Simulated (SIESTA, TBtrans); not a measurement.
# Transport through 6 layers of VN(001) between V(100) leads (relaxed at zero bias, lead layers held), part 2 of 3

Aim: how much does the transmission of 6 layers of VN(001) between V(100) leads (relaxed at zero bias, lead layers held) hang on the level of theory, and what does each level cost? The current runs along the third cell vector; the first and last atoms are layers of the leads.

SIESTA 5.4.2 and TBtrans 5.4.2; PBE, numerical atomic orbitals (DZP), PseudoDojo norm-conserving files converted to PSML; other levels are named step by step (the session's first sound run).

So far. Step 2 (Relaxing the channel): The path lists 9 of the run's 10 geometries; the energy of the last one is missing from the table. From the first geometry to the last the energy changes by -0.509 eV. Step 3 (The electrode): SIESTA lists orbital radii in bohr. The longest on the lead's atoms, 7.34 bohr, is 3.88 Å, so two such orbitals overlap up to 7.77 Å; the nearest atoms of layers two apart are 10.68 Å apart.

## 4. The junction at zero bias, case PBE, DZP, periodic

This step: PBE, numerical atomic orbitals (DZP), PseudoDojo norm-conserving files converted to PSML; periodic run of the junction (SIESTA 5.4.2).

System of this step: 6 layers of VN(001) between V(100) leads as built, then relaxed. The cell holds 28 atoms: 22 V and 6 N. Its edges and angles: a = 2.990 Å, b = 2.990 Å, c = 36.775 Å, α = 90.0°, β = 90.0°, γ = 90.0°. Regions: left electrode layer, 6 atoms (6 V); scattering region, 16 atoms (10 V and 6 N); right electrode layer, 6 atoms (6 V). The structure's axis is c.

The junction runs as a periodic cell, and its Hamiltonian is saved for the transmission.

Input file DEV.fdf:

```
SystemLabel DEV
NumberOfAtoms 28
NumberOfSpecies 2
%block ChemicalSpeciesLabel
  1 23 V
  2 7 N
%endblock ChemicalSpeciesLabel
LatticeConstant 1.0 Ang
%block LatticeVectors
  2.990000 0.000000 0.000000
  0.000000 2.990000 0.000000
  0.000000 0.000000 36.775000
%endblock LatticeVectors
AtomicCoordinatesFormat Ang
%block AtomicCoordinatesAndAtomicSpecies
  0.000000 0.000000 0.747500 1
  1.495000 1.495000 2.242500 1
  0.000000 0.000000 3.737500 1
  1.495000 1.495000 5.232500 1
  0.000000 0.000000 6.727500 1
  1.495000 1.495000 8.222500 1
  -0.000000 -0.000000 9.762064 1
  1.495000 1.495000 11.251596 1
  1.495000 1.495000 13.160604 2
  -0.000000 0.000000 13.270366 1
  0.000000 0.000000 15.282459 2
  1.495000 1.495000 15.174716 1
  1.495000 1.495000 17.299081 2
  -0.000000 0.000000 17.450939 1
  -0.000000 -0.000000 19.476011 2
  1.495000 1.495000 19.323991 1
  1.495000 1.495000 21.492751 2
  0.000000 -0.000000 21.600339 1
  0.000000 -0.000000 23.614411 2
  1.495000 1.495000 23.504413 1
  -0.000000 0.000000 25.522887 1
  1.495000 1.495000 27.012729 1
  0.000000 0.000000 28.552500 1
  1.495000 1.495000 30.047500 1
  0.000000 0.000000 31.542500 1
  1.495000 1.495000 33.037500 1
  0.000000 0.000000 34.532500 1
  1.495000 1.495000 36.027500 1
%endblock AtomicCoordinatesAndAtomicSpecies
XC.Functional GGA
XC.Authors PBE
PAO.BasisSize DZP
PAO.EnergyShift 0.01 Ry
PAO.SplitNorm 0.15
Mesh.Cutoff 300 Ry
ElectronicTemperature 300 K
Spin non-polarized
MaxSCFIterations 200
SCF.MustConverge true
SCF.DM.Tolerance 0.0001
SCF.H.Tolerance 0.001 eV
SCF.Mixer.Method Pulay
SCF.Mixer.Weight 0.05
SCF.Mixer.History 10
WriteMullikenPop 1
%block kgrid.MonkhorstPack
  10 0 0 0.0
  0 10 0 0.0
  0 0 2 0.0
%endblock kgrid.MonkhorstPack
%block TS.Elecs
  Left
  Right
%endblock TS.Elecs
%block TS.Elec.Left
  HS ELEC.TSHS
  DM-init bulk
  chemical-potential Left
  semi-inf-direction -A3
  electrode-position 1
  bulk true
  Eta 0.0001 eV
  Out-of-core false
  tbt.Out-of-core false
%endblock TS.Elec.Left
%block TS.Elec.Right
  HS ELEC.TSHS
  DM-init bulk
  chemical-potential Right
  semi-inf-direction +A3
  electrode-position end -1
  bulk true
  Eta 0.0001 eV
  Out-of-core false
  tbt.Out-of-core false
%endblock TS.Elec.Right
%block TS.ChemPots
  Left
  Right
%endblock TS.ChemPots
%block TS.ChemPot.Left
  mu V/2
  contour.eq
    begin
      C-Left
      T-Left
    end
%endblock TS.ChemPot.Left
%block TS.Contour.C-Left
  part circle
  from -90.0 eV + V/2 to -10 kT + V/2
  points 40
  method g-legendre
%endblock TS.Contour.C-Left
%block TS.Contour.T-Left
  part tail
  from prev to inf
  points 10
  method g-fermi
%endblock TS.Contour.T-Left
%block TS.ChemPot.Right
  mu -V/2
  contour.eq
    begin
      C-Right
      T-Right
    end
%endblock TS.ChemPot.Right
%block TS.Contour.C-Right
  part circle
  from -90.0 eV - V/2 to -10 kT - V/2
  points 40
  method g-legendre
%endblock TS.Contour.C-Right
%block TS.Contour.T-Right
  part tail
  from prev to inf
  points 10
  method g-fermi
%endblock TS.Contour.T-Right
TS.Elecs.Neglect.Principal true
TS.Contours.Eq.Pole 2.5 eV
%block TS.Contours.nEq
  neq
%endblock TS.Contours.nEq
%block TS.Contour.nEq.neq
  part line
  from -|V|/2 - 5 kT to |V|/2 + 5 kT
  delta 0.02 eV
  method mid-rule
%endblock TS.Contour.nEq.neq
Diag.ParallelOverK true
SaveElectrostaticPotential true
DM.UseSaveDM true
SolutionMethod diagon
TS.HS.Save true
```

The run is started by

```
$ OMP_NUM_THREADS=1 mpirun -n 4 siesta DEV.fdf > periodic.scf0.out
```

The log of the run:

```text
[set-up: chosen lines alone; mixer, timer, moment and ruler lines and repeats of a warning are left out throughout]
                           *  WELCOME TO SIESTA  *
reinit: Reading from file DEV.fdf
reinit: System Label: DEV
Semicore shell(s) with  8 electrons included in the valence for V
# WARNING: This information might be incomplete!
siesta: System type = bulk
initatomlists: Number of atoms, orbitals, and projectors:     28   496   444
redata: Spin configuration                          = none
redata: Mesh Cutoff                                 =   300.0000 Ry
redata: Max. number of SCF Iter                     =      200
Total number of electrons:   316.000000
siesta: k-grid: Number of k-points = 116
Attempting to read DM from file... Failed...
InitMesh: MESH = 32 x 32 x 384 = 393216
InitMesh: Mesh cutoff (required, used) =   300.000   301.342 Ry
[...]
iscf     Eharris(eV)        E_KS(eV)     FreeEng(eV)     dDmax    Ef(eV) dHmax(eV)
   scf:    1   -36920.401669   -42957.560951   -42957.592015  1.778866 -4.575662493.086859
   scf:    2   560148.579608   141024.932453   141024.919693  9.390690-10.948275**********
   scf:    3   -95425.032903   -33672.741178   -33672.816861  9.152712 -4.355874**********
   scf:    4   -44488.568722   -39639.850801   -39639.945257  0.335568 -4.421305716.876373
   scf:    5   -45928.749028   -43150.753181   -43150.826701  0.359896 -4.467942479.194432
   scf:    6   -46292.540806   -44982.435169   -44982.505969  0.275542 -4.605348275.760962
   scf:    7   -38709.393077   -44234.892923   -44234.946000  0.812051 -5.147088377.432379
   scf:    8   -41349.210930   -42923.298186   -42923.360534  0.253976 -5.192128502.985718
   scf:    9   -30223.432423   -37343.266763   -37343.319154  0.362013 -5.480034860.758402
   scf:   10   -43871.258802   -40855.690264   -40855.738205  0.343862 -5.472140639.701388
   scf:   11   -47120.045642   -44639.369144   -44639.426451  0.321128 -5.672390316.719566
   scf:   12   -46110.696668   -45530.062468   -45530.128213  0.160741 -5.706235177.050352
   scf:   13   -44904.636473   -45245.320379   -45245.389080  0.122328 -5.761026225.886718
   scf:   14   -43199.758087   -45357.864563   -45357.949083  0.560608 -5.740812207.527606
   scf:   15   -44232.533156   -45582.210085   -45582.276774  0.443793 -5.760478153.493025
   scf:   16   -45951.479171   -45862.779705   -45862.849740  0.129314 -5.809707 30.590844
   scf:   17   -45876.664424   -45871.325056   -45871.398197  0.021321 -5.823464 14.995799
   scf:   18   -45825.197573   -45853.273327   -45853.346167  0.044136 -5.880996 40.676245
   scf:   19   -45842.659300   -45869.856744   -45869.936236  0.058760 -5.934716 20.838372
   scf:   20   -45863.713617   -45872.421699   -45872.497385  0.038018 -5.878672 12.113493
   scf:   21   -45872.315664   -45872.444858   -45872.520639  0.014109 -5.939349 12.769510
   scf:   22   -45870.647363   -45871.618932   -45871.694653  0.005865 -5.942847 15.068350
   scf:   23   -45873.273471   -45874.201944   -45874.280169  0.017679 -5.950767  2.409734
   scf:   24   -45871.580494   -45873.201532   -45873.281030  0.009371 -5.959843  9.465468
   scf:   25   -45874.597353   -45874.076273   -45874.154891  0.006936 -5.955299  3.965855
   scf:   26   -45874.335261   -45874.255915   -45874.334199  0.004673 -5.959996  1.240835
   scf:   27   -45874.261287   -45874.260262   -45874.338691  0.007544 -5.973685  1.238365
   scf:   28   -45874.276696   -45874.269788   -45874.348188  0.001982 -5.976036  0.864024
   scf:   29   -45874.279865   -45874.278404   -45874.356676  0.002009 -5.977680  0.080578
   scf:   30   -45874.278531   -45874.278519   -45874.356826  0.000372 -5.978438  0.117675
   scf:   31   -45874.278970   -45874.278763   -45874.357102  0.000660 -5.979170  0.136750
   scf:   32   -45874.279543   -45874.279273   -45874.357649  0.001172 -5.979713  0.084735
   scf:   33   -45874.279571   -45874.279502   -45874.357916  0.001153 -5.980959  0.052813
   scf:   34   -45874.279573   -45874.279561   -45874.358009  0.000632 -5.981849  0.025379
   scf:   35   -45874.279523   -45874.279556   -45874.358006  0.000389 -5.981220  0.026334
   scf:   36   -45874.279567   -45874.279570   -45874.358033  0.000464 -5.981954  0.014656
   scf:   37   -45874.279568   -45874.279571   -45874.358039  0.000145 -5.981731  0.010097
   scf:   38   -45874.279573   -45874.279573   -45874.358057  0.000323 -5.981998  0.005305
   scf:   39   -45874.279571   -45874.279573   -45874.358058  0.000031 -5.982026  0.005315
   scf:   40   -45874.279574   -45874.279574   -45874.358061  0.000097 -5.982099  0.004884
   scf:   41   -45874.279572   -45874.279573   -45874.358062  0.000012 -5.982105  0.003313
   scf:   42   -45874.279572   -45874.279573   -45874.358064  0.000075 -5.982130  0.004213
   scf:   43   -45874.279566   -45874.279569   -45874.358071  0.000278 -5.982305  0.003627
   scf:   44   -45874.279565   -45874.279567   -45874.358072  0.000071 -5.982374  0.004710
   scf:   45   -45874.279564   -45874.279566   -45874.358073  0.000077 -5.982419  0.002586
   scf:   46   -45874.279560   -45874.279563   -45874.358075  0.000085 -5.982475  0.001453
   scf:   47   -45874.279561   -45874.279562   -45874.358075  0.000035 -5.982492  0.001865
   scf:   48   -45874.279559   -45874.279561   -45874.358075  0.000039 -5.982509  0.001167
   scf:   49   -45874.279559   -45874.279560   -45874.358075  0.000029 -5.982521  0.000924
SCF Convergence by DM+H criterion
max |DM_out - DM_in|         :     0.0000289261
max |H_out - H_in|      (eV) :     0.0009242803
SCF cycle converged after 49 iterations
[...]
siesta: E_KS(eV) =           -45874.2796
[...]
Max    0.375724    constrained
[...]
siesta: Final energy (eV):
siesta:  Band Struct. =  -10249.946656
siesta:       Kinetic =   19399.616232
siesta:       Hartree =    8936.972596
siesta:         Edftu =       0.000000
siesta:       Eso     =       0.000000
siesta:    Ext. field =       0.000000
siesta:         Exch. =   -6887.869206
siesta:         Corr. =    -462.333119
siesta:     Bulk bias =       0.000000
siesta:   Exch.-corr. =   -7350.202325
siesta:  Ion-electron =  -40055.383777
siesta:       Ion-ion =  -26805.282286
siesta:       Ekinion =       0.000000
siesta: D3 dispersion =       0.000000
siesta:         Total =  -45874.279560
siesta:         Fermi =      -5.982521
siesta: Atomic forces (eV/Ang):
siesta:      1    0.000000    0.000000   -0.046267
siesta:      2    0.000000   -0.000000   -0.000624
siesta:      3   -0.000000    0.000000    0.005419
siesta:      4    0.000000   -0.000000    0.013088
siesta:      5   -0.000000   -0.000000    0.031335
siesta:      6    0.000000    0.000000    0.374744
siesta:      7   -0.000000   -0.000000    0.009978
siesta:      8    0.000000    0.000000   -0.046206
siesta:      9   -0.000000    0.000000   -0.119078
siesta:     10    0.000000   -0.000000    0.099346
siesta:     11   -0.000000    0.000000   -0.128362
siesta:     12   -0.000000    0.000000    0.077831
siesta:     13    0.000000    0.000000   -0.073944
siesta:     14   -0.000000    0.000000    0.023617
siesta:     15    0.000000    0.000000    0.073162
siesta:     16   -0.000000   -0.000000   -0.022506
siesta:     17    0.000000   -0.000000    0.123105
siesta:     18   -0.000000   -0.000000   -0.078473
siesta:     19    0.000000    0.000000    0.114563
siesta:     20   -0.000000   -0.000000   -0.096758
siesta:     21   -0.000000    0.000000    0.056368
siesta:     22    0.000000    0.000000   -0.009984
siesta:     23    0.000000   -0.000000   -0.375724
siesta:     24   -0.000000   -0.000000   -0.031865
siesta:     25   -0.000000   -0.000000   -0.013036
siesta:     26   -0.000000    0.000000   -0.005395
siesta:     27   -0.000000    0.000000    0.000558
siesta:     28    0.000000   -0.000000    0.046332
siesta: ----------------------------------------
siesta:    Tot   -0.000000   -0.000000    0.001227
[...]
WARNING: BASIS_ENTHALPY and BASIS_HARRIS_ENTHALPY files are deprecated. They will be removed in future releases.
[...]
Mulliken Atomic Populations:
Atom #   charge [q] valence [e]  Species
     1     0.000887   12.999113  V
     2    -0.001185   13.001185  V
     3     0.001489   12.998511  V
     4     0.001827   12.998173  V
     5    -0.005366   13.005366  V
     6     0.005911   12.994089  V
     7    -0.018974   13.018974  V
     8     0.199586   12.800414  V
     9    -0.852976    5.852976  N
    10     0.661329   12.338671  V
    11    -0.805247    5.805247  N
    12     0.821541   12.178459  V
    13    -0.822539    5.822539  N
    14     0.813703   12.186297  V
    15    -0.822530    5.822530  N
    16     0.813668   12.186332  V
    17    -0.805195    5.805195  N
    18     0.821514   12.178486  V
    19    -0.852936    5.852936  N
    20     0.661305   12.338695  V
    21     0.199562   12.800438  V
    22    -0.018938   13.018938  V
    23     0.005924   12.994076  V
    24    -0.005381   13.005381  V
    25     0.001820   12.998180  V
    26     0.001493   12.998507  V
    27    -0.001182   13.001182  V
    28     0.000889   12.999111  V
--------------------
 Total     0.000000
[...]
Job completed
Job completed
```

It took 20 min on 4 MPI ranks of Arm Neoverse N1, shared host; peak memory 1.3 GiB.

This step gave:

| Property | Result |
| --- | --- |
| free energy | -45874.3581 eV |
| Fermi energy | -5.983 eV |
| orbitals | 496 |
| lead step | 0.01068 eV |

This run is periodic; the leads' self-energies come in only at the next step. Counted from each run's Fermi level, the end layer's on-site energies lie 0.011 eV from those of the bulk electrode, a small step on average.

## 5. Transmission at zero bias, case PBE, DZP, periodic

This step: PBE, numerical atomic orbitals (DZP), PseudoDojo norm-conserving files converted to PSML; Hamiltonian of the periodic cell between leads' self-energies (TBtrans 5.4.2).

T(E) comes from the Green function of the saved Hamiltonian with both leads attached, energy by energy.

Input file TBT.fdf:

```
TS.Voltage 0 eV
TBT.HS DEV.TSHS
%block TBT.k
  18 0 0 0.0
  0 18 0 0.0
  0 0 1 0.0
%endblock TBT.k
%block TBT.Contour.line
  from -1.02 eV to 1.02 eV
  delta 0.04 eV
  method mid-rule
%endblock TBT.Contour.line
TBT.T.Bulk true
TBT.DOS.Gf true
TBT.T.Eig 0
TBT.Elecs.Eta 0.0001 eV
%include DEV.fdf
```

The run is started by

```
$ OMP_NUM_THREADS=1 mpirun -n 4 tbtrans TBT.fdf > periodic.tbt0.out
```

The log of the run:

```text
[set-up: chosen lines alone; mixer, timer, moment and ruler lines and repeats of a warning are left out throughout]
                           *  WELCOME TO TBtrans  *
reinit: Reading from file TBT.fdf
reinit: System Label: DEV
tbt: Number of transport k-points = 164
tbt: Electronic temperature (reference)             =  300.0000 K
tbt: No applied bias
tbt:           >> Electrodes <<
tbt: >> Left
tbt:   Chemical shift                               =    0.000000 eV
tbt:   Electronic temperature                       =  300.000000 K
tbt:   Electrode self-energy imaginary Eta          =  0.1000E-03 eV
tbt: >> Right
tbt:   Chemical shift                               =    0.000000 eV
tbt:   Electronic temperature                       =  300.000000 K
tbt:   Electrode self-energy imaginary Eta          =  0.1000E-03 eV
ts:              >> TBtrans contour <<
 Left principal cell is perfect!
 Right principal cell is perfect!
Region (16): [A]-device
  [ 7 -- 22 ]
  [ 1 -- 6 ]
  [ 23 -- 28 ]
  [ 18 -- 22 ]
Region (4): [TRI] device region
tbt: [memory] sum of electrode and sparse: 14.401 MB
tbt: Estimated file size of DEV.TBT.nc: 15.933 MB
[...]
Currents (ensure entire Fermi function window):
Left -> Right, V [V] / I [A]:  0.00000     V /  0.00000     A
Left -> Right, V [V] / P [W]:  0.00000     V /  0.00000     W
```

Elapsed: 8.9 min, on 4 MPI ranks; peak memory 0.23 GiB.

This step gave:

```
transmission at the Fermi level : 0.3376
open channels of the lead       : 2.537
conductance                     : 0.3239 G₀
conductance per area            : 2.81e14 S/m²
```

One spin. Table of transmission by energy, zero at the Fermi level:

energy (eV), transmission and a bar from the least value:
```
   -1.000      0.265 ################
   -0.920      0.286 ##################
   -0.880      0.275 #################
   -0.800      0.299 ####################
   -0.720      0.291 ###################
   -0.640      0.341 #########################
   -0.600      0.290 ###################
   -0.520      0.265 ################
   -0.440      0.285 ##################
   -0.360      0.240 ############
   -0.320      0.236 ############
   -0.240      0.272 ################
   -0.160      0.327 #######################
   -0.120      0.320 #######################
   -0.040      0.276 #################
    0.000      0.338 #########################
    0.040      0.354 ###########################
    0.080      0.379 ##############################
    0.120      0.294 ###################
    0.160      0.304 #####################
    0.240      0.367 #############################
    0.320      0.290 ###################
    0.360      0.319 ######################
    0.440      0.219 ##########
    0.520      0.164 ###
    0.600      0.214 #########
    0.640      0.196 #######
    0.720      0.181 #####
    0.800      0.177 ####
    0.880      0.142 
    0.920      0.186 ######
    1.000      0.196 #######
```

At the mean Fermi level; k in fractions of b1, b2. Transmission by k, the first 40 of 164 rows:

```
      k1       k2    weight        t
 -0.4444        0  0.006173   0.5136
 -0.3889        0  0.006173   0.9046
 -0.3333        0  0.006173    1.034
 -0.2778        0  0.006173    1.516
 -0.2222        0  0.006173    1.658
 -0.1667        0  0.006173   0.5481
 -0.1111        0  0.006173   0.1222
-0.05556        0  0.006173  7.79e-5
       0        0  0.003086  6.93e-8
     0.5        0  0.003086   0.6166
 -0.4444  0.05556  0.006173   0.7147
 -0.3889  0.05556  0.006173   0.6641
 -0.3333  0.05556  0.006173   0.3705
 -0.2778  0.05556  0.006173    1.558
 -0.2222  0.05556  0.006173   0.4661
 -0.1667  0.05556  0.006173    1.042
 -0.1111  0.05556  0.006173  0.07389
-0.05556  0.05556  0.006173  2.66e-4
       0  0.05556  0.006173  7.79e-5
 0.05556  0.05556  0.006173  2.66e-4
  0.1111  0.05556  0.006173  0.07389
  0.1667  0.05556  0.006173    1.042
  0.2222  0.05556  0.006173   0.4661
  0.2778  0.05556  0.006173    1.558
  0.3333  0.05556  0.006173   0.3705
  0.3889  0.05556  0.006173   0.6641
  0.4444  0.05556  0.006173   0.7147
     0.5  0.05556  0.006173    1.368
 -0.4444   0.1111  0.006173   0.9639
 -0.3889   0.1111  0.006173  0.05572
 -0.3333   0.1111  0.006173  0.06605
 -0.2778   0.1111  0.006173  0.01035
 -0.2222   0.1111  0.006173  0.06873
 -0.1667   0.1111  0.006173   0.1956
 -0.1111   0.1111  0.006173    0.204
-0.05556   0.1111  0.006173  0.07389
       0   0.1111  0.006173   0.1222
 0.05556   0.1111  0.006173  0.07389
  0.1111   0.1111  0.006173    0.204
  0.1667   0.1111  0.006173   0.1956
```

Mulliken DOS an atom, one spin over height of the atomic layer and energy from the Fermi level.

Ten even steps from '0' (0.1 states/eV) to '9' (7.6 states/eV), each cell a mean:
```
9000000001
1000000000
3111101111
0000000002
1000000002
1001111001
2000000002
1000000015
1000000002
2000000002
2000000002
2000000002
2000000002
2100000002
2100000001
1000000001
1000000011
1100000011
1100000011
2100000011
1000000011
1000000001
```
Columns: height of the atomic layer (Å) from 9.76 to 27.0 (not evenly spaced); rows upwards: energy from the Fermi level (eV) from -1 to 1.

One spin. The open channels of the lead by energy, zero at the Fermi level:

```
energy (eV)  open channels of the lead
     -1.000                       1.92
     -0.920                       2.00
     -0.800                       2.13
     -0.720                       2.22
     -0.600                       2.10
     -0.520                       2.30
     -0.440                       2.18
     -0.320                       2.57
     -0.240                       2.85
     -0.160                       2.84
     -0.040                       2.62
      0.000                       2.54
      0.040                       2.39
      0.160                       2.18
      0.240                       1.98
      0.320                       1.71
      0.440                       1.23
      0.520                       1.20
      0.600                       1.17
      0.720                       1.05
      0.800                       1.08
      0.920                       1.07
      1.000                       1.01
```

One spin; device region. Density of states, device against energy, zero at the Fermi level; read off at these points:

energy (eV), density of states, device (states/eV) and a bar from the least value:
```
   -1.000        7.7 ###
   -0.920        7.8 ###
   -0.880        7.4 ##
   -0.800        9.2 #####
   -0.720        7.9 ###
   -0.640        8.6 ####
   -0.600        7.2 ##
   -0.520        7.1 ##
   -0.440        7.2 ##
   -0.360        7.4 ##
   -0.320        6.6 #
   -0.240        7.8 ###
   -0.160        9.4 #####
   -0.120        8.4 ###
   -0.040        7.7 ###
    0.000        8.7 ####
    0.040        9.1 ####
    0.080       15.4 ############
    0.120        8.4 ###
    0.160       10.1 ######
    0.240        8.9 ####
    0.320        9.5 #####
    0.360       22.0 #####################
    0.440       11.3 #######
    0.520       18.9 #################
    0.600        9.2 ####
    0.640        9.5 #####
    0.720        6.2 #
    0.760       29.5 ##############################
    0.800       10.0 #####
    0.880        6.7 #
    0.920        5.6 
    0.960       26.5 ##########################
    1.000        6.5 #
```

The conductance is 0.324 G0. By hand: With G0 = 2e²/h = 77.48 µS, G = 0.324 × 77.48 µS = 25.1 µS, a resistance of 39.8 kΩ a cell. Per area that is a resistance of 0.00356 Ω µm², or 3.11 fΩ m² once the contact resistance of the lead's 2.526 channels (thermal mean) is taken off.

(Continued in part 3 of 3.)

[Logs are printed without paths, hosts, clocks, repeated set-up lines and the standing remarks that a program may print on its own settings, such as how far it seeks lower states.]

[Hosts, paths, dates, database ids (printed as entryN), source tags and the programs' standing remarks are cut or masked in the printed files.]

[The hand estimate by Mott's formula is printed only where it lies within 25 % of the full integral.]
